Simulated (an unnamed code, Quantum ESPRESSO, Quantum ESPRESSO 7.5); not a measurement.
# Screening and band shifts of 1T-SnSSe, 1 layer

Wanted: polarisability and gap of 1T-SnSSe, 1 layer against a perpendicular field.

Calculated with Quantum ESPRESSO 7.5; plane-wave DFT, PBE, SG15 norm-conserving pseudopotentials (geometry and cross-check by the unnamed code with PAW datasets; geometry under PBE).

## 1. The structure

The cell holds 3 atoms: 1 Se, 1 Sn and 1 S. Cell: a = 3.785 Å, b = 3.785 Å, c = 19.048 Å, α = 90.0°, β = 90.0°, γ = 120.0°. It derives from SnSSe. Vacuum lies along c.

This sheet is a model structure: its symmetry is held, and its stability is not tested here.

## 2. Relaxation with the unnamed code

A relaxation in the unnamed code fixes the structure of this slab for the runs on it.

Contents of input.yaml:

```yaml
crystal:
  lattice:
    - [3.785, 0.0, 0.0]
    - [-1.8925, 3.2779061533, 0.0]
    - [0.0, 0.0, 19.04787102]
  atoms:
    - { symbol: Se, position: [0.6666666667, 0.3333333333, 0.4462440968] }
    - { symbol: Sn, position: [0.0, 0.0, 0.5067990968] }
    - { symbol: S, position: [0.3333333333, 0.6666666667, 0.5537559032] }
kpoints:
  mp_grid: { grid: [12, 12, 1] }
hamiltonian:
  xc: pbe
scf:
  occupations: { method: fermi_dirac, width: 0.05 }
  convergence: { dr2_threshold: 1.0e-08 }
efield:
  axis: 3
  dipole_correction: true
  ramp_position: 0.97
  ramp_width: 0.04
relax:
  f_tol: 0.01
  cell: { fix: [c, alpha, beta] }
output:
  write_potential: true
  write_density: true
  volumetric_format: npy
```

Started as:

```
dft run input.yaml --threads 4 --pin off --max-ram 8192MiB --backend cpu --events-out ev --progress --plain --runs-dir out
```

Numbers of over 12 decimals in the logs are rounded to 6 here.

Output:

```text
Warning: relax.cell: scf.convergence.dr2_threshold = 1e-8 eV is looser than the 3e-10 eV advised for a relaxation that steers and ends on the stress (1e-10 eV for each atom of the cell: 3). What an SCF threshold leaves in a stress goes as its square root, and in the free energy as the threshold itself, and one threshold admits the most on a small cell: [figures from the program's tests cut] Set scf.convergence.dr2_threshold to 3e-10 eV or tighter. The threshold is an SCF's pass mark: one that does not reach it within its budget of iterations ends unconverged, or closes short of it on a stop that the run arms, and scf.convergence.dr2_threshold's page says what that costs each kind of run
Engine: dft, aarch64-unknown-linux-gnu
Pseudopotentials: kind: paw
Pseudopotential: Se, paw, valence charge 16, recommended cutoff 420 eV (normal), Se.paw
Pseudopotential: Sn, paw, valence charge 14, recommended cutoff 420 eV (normal), Sn.paw
Pseudopotential: S, paw, valence charge 6, recommended cutoff 420 eV (normal), S.paw
Functional definition: PBE
  parameter kappa = 0.804
  parameter beta = 0.066725
  exchange = pbe_x(kappa = kappa, mu = beta*pi^2/3)
  correlation = pbe_c(beta = beta)
Crystal: 3 atoms, lattice volume = 236.325 Å³
Basis set: ecut = 420 eV, 4623 PW (Γ), exchange–correlation on 54×54×256 points (8 copies of the dense FFT grid, shifted against one another)
Bands: 22, of which v1, the nominal top of the filled ones, is band 18 counted from 1 (17 counted from 0)
Symmetry: 6 space group operations
Space group: P3m1 (ITA 156), of the structure as read, at distance tolerance 6.2e-5 Å
k-points: 19 of 144 (time reversal used)
Non-local potential: Se, projectors of the file, l = 0: 2, l = 1: 2, l = 2: 3, l = 3: 1
Non-local potential: Sn, projectors of the file, l = 0: 2, l = 1: 2, l = 2: 2, l = 3: 2
Non-local potential: S, projectors of the file, l = 0: 2, l = 1: 2, l = 2: 2
PAW form: soft (Blöchl's): semilocal exchange-correlation on the pseudo side does not see the compensation charge
PAW one-centre angular grid: Se, 590 points (default); XC on 64 Gauss nodes
PAW one-centre angular grid: Sn, 590 points (default); XC on 64 Gauss nodes
PAW one-centre angular grid: S, 110 points (default); XC on 64 Gauss nodes
Initial density: superposition of atomic densities (neutral atoms: chi_scale 0, normalization atom), corrected by the library's trained network
Initial wavefunctions: pseudopotential atomic-orbital guess
Functional: x = pbe(κ = 0.804, μ = 0.219515), c = pbe(β = 0.066725)
SCF iter   1: F=—  HF=-12393.689038 eV  |F-HF|=—  |Δ(HF+E_count)|=         —  Δρ=2.32e-3  dr2=2.43e-2  ethr=1.77e-3  p=0.026 e·Å  D=1.97e-2 V/Å  ΔV_dip=-0.38 eV  dr2_dipole=6.94e-4  V_vac-E_F(+/−)=5.15/5.53 eV  ⟨swp⟩=9.9  Hψ=2767  notcnv=0
efield: sawtooth ramp at fractional position 0.9700 (set: `efield.ramp_position`, or a place that a band, a saddle search or an elastic batch's reference lends), width 0.0400; the density the first Hamiltonian is built on has a dipole p = 0.026 e·Å; the dipole correction subtracts the counter field D = 1.97e-2 V/Å, which shifts the + side's vacuum level by -0.38 eV against the − side's; the planar-averaged density in the ramp window peaks in size at 1.6e-5 e/Å³
preconditioner: auto → Resta (q_TF=auto, 1.994 Å⁻¹)  ε∞=1.5  [insulator: Δε(μ)=1.255 eV  Ē_g=16.724 eV  σ=0.050 eV  W_gap=1.00  n_scr=30 (ndim 8)  ℏωp=12.3 eV  f_vac=0.704  D(μ)=0.00/eV (n_scr^D=0)  ε∞_Penn≈1.5  vacuum switching on, ρ_ref=2.0e-2 e/Å³]
SCF iter   2: F=—  HF=-12393.679999 eV  |F-HF|=—  |Δ(HF+E_count)|=   9.04e-3  Δρ=8.14e-4  dr2=4.15e-3  ethr=6.74e-5  p=0.010 e·Å  D=7.72e-3 V/Å  ΔV_dip=-0.15 eV  dr2_dipole=5.02e-4  V_vac-E_F(+/−)=5.15/5.29 eV  ⟨swp⟩=2.6  Hψ=803  notcnv=0
SCF iter   3: F=—  HF=-12393.680073 eV  |F-HF|=—  |Δ(HF+E_count)|=   7.35e-5  Δρ=4.97e-4  dr2=3.17e-3  ethr=1.15e-5  p=0.020 e·Å  D=1.55e-2 V/Å  ΔV_dip=-0.30 eV  dr2_dipole=8.19e-4  V_vac-E_F(+/−)=5.07/5.37 eV  ⟨swp⟩=2.6  Hψ=683  notcnv=0
SCF iter   4: F=—  HF=-12393.679630 eV  |F-HF|=—  |Δ(HF+E_count)|=   4.43e-4  Δρ=2.39e-4  dr2=1.38e-4  ethr=8.80e-6  p=0.012 e·Å  D=9.41e-3 V/Å  ΔV_dip=-0.18 eV  dr2_dipole=1.16e-6  V_vac-E_F(+/−)=5.13/5.30 eV  ⟨swp⟩=2.1  Hψ=538  notcnv=0
SCF iter   5: F=—  HF=-12393.679815 eV  |F-HF|=—  |Δ(HF+E_count)|=   1.86e-4  Δρ=3.98e-5  dr2=3.64e-6  ethr=3.83e-7  p=0.011 e·Å  D=8.52e-3 V/Å  ΔV_dip=-0.16 eV  dr2_dipole=3.20e-7  V_vac-E_F(+/−)=5.14/5.30 eV  ⟨swp⟩=2.5  Hψ=628  notcnv=0
SCF iter   6: F=—  HF=-12393.679846 eV  |F-HF|=—  |Δ(HF+E_count)|=   3.06e-5  Δρ=1.09e-5  dr2=2.38e-7  ethr=1.01e-8  p=0.011 e·Å  D=8.21e-3 V/Å  ΔV_dip=-0.16 eV  dr2_dipole=1.66e-9  V_vac-E_F(+/−)=5.14/5.29 eV  ⟨swp⟩=3.3  Hψ=874  notcnv=0
SCF iter   7: F=—  HF=-12393.679846 eV  |F-HF|=—  |Δ(HF+E_count)|=   1.29e-7  Δρ=2.58e-6  dr2=1.48e-8  ethr=6.62e-10  p=0.011 e·Å  D=8.19e-3 V/Å  ΔV_dip=-0.16 eV  dr2_dipole=1.68e-11  V_vac-E_F(+/−)=5.14/5.29 eV  ⟨swp⟩=2.4  Hψ=658  notcnv=0
SCF iter   8: F=-12393.679846 eV  HF=-12393.679846 eV  |F-HF|=2.92e-9  |Δ(HF+E_count)|=   2.42e-8  Δρ=6.66e-7  dr2=1.03e-9  ethr=2.78e-11  p=0.011 e·Å  D=8.19e-3 V/Å  ΔV_dip=-0.16 eV  dr2_dipole=2.02e-11  V_vac-E_F(+/−)=5.14/5.29 eV  ⟨swp⟩=10.3  Hψ=2940  notcnv=0
SCF 1 converged in 8 iterations: F = -12393.679846 eV  dr2 = 1.03e-9
  greatest PAW one-centre occupation: 1.000 electrons in one spin orbital (limit 2), on the Se atom at site 0 (counted from 0), in its partial waves of l = 2
relax step   1: F+E_penalty+E_count = -12393.67984621 eV  Δ(F+E_penalty+E_count) = +0.000e0 eV  max|allowed force component| = 5.232e0 eV/Å  Δτ_max = 0.0000 Å  P = +9.185 GPa  Ω = 236.325 Å³  fix = [c, alpha, beta]  reactions: c +7.226 GPa  (8 SCF iters, accepted)
Crystal: 3 atoms, lattice volume = 242.657 Å³
Basis set: ecut = 420 eV, 4707 PW (Γ), exchange–correlation on 54×54×256 points (8 copies of the dense FFT grid, shifted against one another)
Initial density: handed on by an earlier stage of this run
Initial wavefunctions: those handed on with the density
iter 1 solved again at ethr=3.24e-4 eV; its pass at ethr=3.10e-3 eV (dr2=1.17e-1 eV) is discarded
SCF iter   1: F=—  HF=-12395.494698 eV  |F-HF|=—  |Δ(HF+E_count)|=         —  Δρ=5.83e-3  dr2=1.14e-1  ethr=3.24e-4  p=0.011 e·Å  D=8.21e-3 V/Å  ΔV_dip=-0.16 eV  dr2_dipole=4.85e-4  V_vac-E_F(+/−)=5.22/5.38 eV  ⟨swp⟩=2.0  Hψ=2976  notcnv=0
[...]
relax step   4: F+E_penalty+E_count = -12396.35467722 eV  Δ(F+E_penalty+E_count) = -1.303e-1 eV  max|allowed force component| = 7.565e-1 eV/Å  Δτ_max = 0.2000 Å  P = -0.651 GPa  Ω = 237.403 Å³  energy of the carried Pulay correction = -1.419e-4 eV  fix = [c, alpha, beta]  reactions: c -1.057 GPa  (9 SCF iters, accepted)
[...]
relax step   5: F+E_penalty+E_count = -12396.38933749 eV  Δ(F+E_penalty+E_count) = -3.466e-2 eV  max|allowed force component| = 1.492e-1 eV/Å  Δτ_max = 0.0620 Å  P = -0.129 GPa  Ω = 238.258 Å³  energy of the carried Pulay correction = -2.538e-4 eV  fix = [c, alpha, beta]  reactions: c -0.044 GPa  (8 SCF iters, accepted)
[...]
relax step   6: F+E_penalty+E_count = -12396.39092742 eV  Δ(F+E_penalty+E_count) = -1.590e-3 eV  max|allowed force component| = 1.473e-2 eV/Å  Δτ_max = 0.0055 Å  P = -0.029 GPa  Ω = 237.185 Å³  energy of the carried Pulay correction = -1.132e-4 eV  fix = [c, alpha, beta]  reactions: c +0.024 GPa  (7 SCF iters, accepted)
[...]
relax step   7: F+E_penalty+E_count = -12396.39117321 eV  Δ(F+E_penalty+E_count) = -2.458e-4 eV  max|allowed force component| = 5.020e-3 eV/Å  Δτ_max = 0.0027 Å  P = +0.005 GPa  Ω = 236.465 Å³  energy of the carried Pulay correction = -1.856e-5 eV  fix = [c, alpha, beta]  reactions: c +0.013 GPa  (6 SCF iters, accepted)
Initial wavefunctions: pseudopotential atomic-orbital guess (no wavefunctions were taken with the density)
iter 1 solved again at ethr=5.87e-7 eV; its pass at ethr=3.10e-3 eV (dr2=2.11e-4 eV) is discarded
SCF iter   1: F=—  HF=-12396.390258 eV  |F-HF|=—  |Δ(HF+E_count)|=         —  Δρ=5.57e-5  dr2=1.54e-7  ethr=5.87e-7  p=-0.023 e·Å  D=-1.76e-2 V/Å  ΔV_dip=0.34 eV  dr2_dipole=1.45e-10  V_vac-E_F(+/−)=5.91/5.57 eV  ⟨swp⟩=4.2  Hψ=3612  notcnv=0
efield: sawtooth ramp at fractional position 0.9700 (set: `efield.ramp_position`, or a place that a band, a saddle search or an elastic batch's reference lends), width 0.0400; the density the first Hamiltonian is built on has a dipole p = -0.023 e·Å; the dipole correction subtracts the counter field D = -1.76e-2 V/Å, which shifts the + side's vacuum level by +0.34 eV against the − side's; the planar-averaged density in the ramp window peaks in size at 7.1e-6 e/Å³
eigensolver tolerance schedule: the retry pair's looser diagonalisation over-reported the residual by 1369.79 of it (diagonalisation noise at 0.35 of the residual, at the tolerance the schedule requests for it); recorded, not acted on — ethr = c·dr2/N_el stays at c = 1.0e-1
preconditioner: auto → Resta (q_TF=auto, 1.994 Å⁻¹)  ε∞=2.1  [insulator: Δε(μ)=0.968 eV  Ē_g=9.396 eV  σ=0.050 eV  W_gap=1.00  n_scr=30 (ndim 8)  ℏωp=9.7 eV  f_vac=0.661  D(μ)=0.00/eV (n_scr^D=0)  ε∞_Penn≈2.1  vacuum switching on, ρ_ref=6.4e-3 e/Å³]
SCF iter   2: F=—  HF=-12396.390842 eV  |F-HF|=—  |Δ(HF+E_count)|=   5.84e-4  Δρ=2.79e-5  dr2=4.12e-8  ethr=4.28e-10  p=-0.023 e·Å  D=-1.76e-2 V/Å  ΔV_dip=0.34 eV  dr2_dipole=3.49e-10  V_vac-E_F(+/−)=5.91/5.57 eV  ⟨swp⟩=3.0  Hψ=847  notcnv=0
SCF iter   3: F=—  HF=-12396.391179 eV  |F-HF|=—  |Δ(HF+E_count)|=   3.38e-4  Δρ=1.82e-6  dr2=5.16e-8  ethr=1.14e-10  p=-0.023 e·Å  D=-1.76e-2 V/Å  ΔV_dip=0.34 eV  dr2_dipole=1.36e-8  V_vac-E_F(+/−)=5.91/5.57 eV  ⟨swp⟩=3.2  Hψ=649  notcnv=0
SCF iter   4: F=-12396.391181 eV  HF=-12396.391181 eV  |F-HF|=7.17e-8  |Δ(HF+E_count)|=   1.32e-6  Δρ=4.44e-7  dr2=2.15e-9  ethr=2.78e-11  p=-0.023 e·Å  D=-1.76e-2 V/Å  ΔV_dip=0.34 eV  dr2_dipole=2.82e-11  V_vac-E_F(+/−)=5.91/5.57 eV  ⟨swp⟩=10.0  Hψ=2914  notcnv=0
SCF 8 converged in 4 iterations: F = -12396.391181 eV  dr2 = 2.15e-9
relax step   8: F+E_penalty+E_count = -12396.39118089 eV  Δ(F+E_penalty+E_count) = -7.672e-6 eV  max|allowed force component| = 5.046e-3 eV/Å  Δτ_max = 0.0000 Å  P = -0.004 GPa  Ω = 236.465 Å³  fix = [c, alpha, beta]  reactions: c +0.003 GPa  stress off target by 8.04e-3 GPa on what of the cell is left free  SCF on the basis re-selected at this cell (its energy is not comparable with the rows above)  (4 SCF iters)
basis re-selected at this cell: Δ(F+E_penalty+E_count) = -7.672e-6 eV, ΔP = -0.010 GPa vs the last step (what re-selecting the basis moved, of the pressure what is left beyond the Pulay correction that the steps carried, after the strain that the cell walked since its last selection, with what the two solves' SCF thresholds leave and, on support functions, any second-order correction that the steps lacked; it is no m [...]
WARN: The input density's exchange-correlation potential varies sharply where the density is thin. Do not read a vacuum level from v_tot or v_xc, or from such a field of the output density. On a cell that repeats whose density bears no net charge and no dipole along the vacuum's axis use v_es (v_loc + v_h of the components); under efield.dipole_correction with no amplitude use v_es + v_field, which holds any external [...]
SCF converged after 4 iterations
Free energy (F): -12396.391181 eV
Harris-Foulkes:  -12396.391181 eV  (|F-HF|=7.17e-8)
Internal energy: -12396.391175 eV  (E = F + TS)
E sigma→0 (E₀):  -12396.391178 eV
Entropy (-TS):   -0.000006 eV (-0.002 meV/atom)
Fermi energy:    -1.554604 eV
Dipole field:    D = -0.017631 V/Å  (p = -0.023041 e·Å, saw-weighted, corrected)
Work function:   Φ+ = 5.9072 eV   Φ− = 5.5713 eV
Levels:          The Fermi level and band energies are counted from a zero that moves with the ramp; work functions are not
--- Per-component energies (eV) ---
  E_band       = -829.343547
  E_kinetic    = 410.950878
  E_local      = -21502.037730  (includes V_loc(G=0)·N_el)
  E_nonlocal   = -597.909920
  E_hartree    = 10644.145404
  E_xc         = -581.402842
  E_vxc        = -278.828851  (∫ρ·V_xc dr)
  E_paw        = -6653.323588  (= ΣΔE_a)
  E_vpaw       = -149.696881  (= ΣTr[D̂ρ^β])
  E_aug_tail   = -0.000610  (compensation charges beyond the density's cutoff)
  E_efield     = 0.000203  (sawtooth field / dipole correction)
  E_vefield    = -0.119325  (∫n·V_field dr)
  E_ewald      = 5883.187030
  E_smearing   = -0.000006  (= −TS)
  E_closure    = 0.000000  (closes the sum)
  Σ components = -12396.391181   (vs F -12396.391181, Δ=0.00e0)
--- Forces (eV/Å), atoms counted from 1 ---
  atom   1  Se     0.00000000     0.00000000     0.00092700
  atom   2  Sn    -0.00000000     0.00000000    -0.00504410
  atom   3  S      0.00000000    -0.00000000     0.00412162
  max |Σ_I F_I| component: 4.51e-6 eV/Å
--- Stress (GPa, compression-positive) ---
       -0.008040       0.000000       0.000000
        0.000000      -0.008040      -0.000000
        0.000000      -0.000000       0.003097
  P = ⅓ Tr σ = -0.0043 GPa (-0.043 kbar)
--- Band table (eV; the first three rows and the last of 19) ---
  k-point 0: bands = [... 14 lower, -2.9620, -2.9620, -2.0638, -2.0638, -0.4078, 1.2113, 2.7330, 2.7330]
  k-point 1: bands = [... 14 lower, -3.1122, -3.0943, -2.4930, -2.0701, -0.0737, 1.6298, 2.5871, 2.8944]
  k-point 2: bands = [... 14 lower, -3.4565, -3.2847, -2.9900, -2.1240, 0.2081, 1.9729, 3.0048, 3.2783]
  k-point 18: bands = [... 14 lower, -5.5933, -5.3066, -2.9825, -2.8431, -0.0432, 3.4165, 3.5295, 4.6551]
--- Relaxed structure (7 steps of the walk, 7 accepted, 1 SCFs on fresh bases) ---
  F+E_penalty+E_count = -12396.39118089 eV   max|allowed force component| = 5.046e-3 eV/Å   (the final SCF, on the basis selected at the relaxed cell)
  cell:  # Å, volume = 236.4654 Å³
    - [3.786128, 0, 0]
    - [-1.893064, 3.278883, 0]
    - [0, 0, 19.04787102]
  atoms:
    - { symbol: Se, position: [0.666667, 0.333333, 0.420241] }
    - { symbol: Sn, position: [-3.2853917796924125e-19, 0, 0.505035] }
    - { symbol: S, position: [0.333333, 0.666667, 0.581523] }
```

Run time: 16 s. Hardware: 4 threads of Arm Neoverse V2, shared host; peak memory 0.55 GiB.

Step by step:

| step | energy less that of the first step (eV) | largest force component (eV/Å) | pressure (GPa) | volume (Å³) |
| --- | --- | --- | --- | --- |
| 1 | 0.0000 | 5.2325 | 9.19 | 236.32 |
| 2 | -1.7878 | 3.2458 | 4.04 | 242.66 |
| 3 | -2.5445 | 1.3441 | 1.32 | 242.05 |
| 4 | -2.6748 | 0.7565 | -0.65 | 237.40 |
| 5 | -2.7095 | 0.1492 | -0.13 | 238.26 |
| 6 | -2.7111 | 0.0147 | -0.03 | 237.18 |
| 7 | -2.7113 | 0.0050 | 0.01 | 236.47 |
| 8* | -2.7113 | 0.0050 | 0.00 | 236.47 |

Relaxation steps marked * repeat the geometry before them on a plane-wave basis chosen anew for their cell, so energy and pressure can jump there.

Forces are held to the 6 operations that the run works with; a distortion that breaks them can't arise in this run.

| cell as run | before | after | change |
| --- | --- | --- | --- |
| a (Å) | 3.785 | 3.786 | +0.0 % |
| b (Å) | 3.785 | 3.786 | +0.0 % |

The atoms that moved most (Å, along periodic axes as changes of fractional coordinates times the final cell, across vacuum about the mean position):

| atom | dx | dy | dz | length |
| --- | --- | --- | --- | --- |
| S3 | 0.000 | 0.000 | 0.529 | 0.529 |
| Se1 | 0.000 | 0.000 | -0.495 | 0.495 |
| Sn2 | 0.000 | 0.000 | -0.034 | 0.034 |

Final coordinates:

```cif
data_structure
_symmetry_space_group_name_H-M 'P 1'
_symmetry_Int_Tables_number 1
_cell_length_a 3.7861
_cell_length_b 3.7861
_cell_length_c 19.0479
_cell_angle_alpha 90.000
_cell_angle_beta 90.000
_cell_angle_gamma 120.000
_cell_volume 236.47
loop_
_atom_site_label
_atom_site_type_symbol
_atom_site_fract_x
_atom_site_fract_y
_atom_site_fract_z
_atom_site_occupancy
Se1 Se 0.66667 0.33333 0.42024 1
Sn2 Sn 0.00000 0.00000 0.50504 1
S3 S 0.33333 0.66667 0.58152 1
```

Read from the output:

| Quantity | Value |
| --- | --- |
| free energy | -12396.3912 eV |
| Fermi energy | -1.555 eV |
| gap by band count | 0.9675 eV |
| symmetry operations | 6 |
| dipole along the normal | -0.02304 e·Å |
| vacuum level at the upper face over a Fermi level inside the gap | 5.907 eV |
| vacuum level at the lower face over a Fermi level inside the gap | 5.571 eV |

(Part 1 of 5 ends here.)

[Logs are printed without paths, hosts, clocks, repeated set-up lines and the standing remarks that a program may print on its own settings, such as how far it seeks lower states.]

[Hosts, paths, dates, database ids (printed as entryN), source tags and the programs' standing remarks are cut or masked in the printed files.]

[Maps of the electrostatic potential energy from the unnamed code leave out the sawtooth potential of an applied field or a dipole correction, so their vacuum need not be flat; planar profiles and work functions include it.]
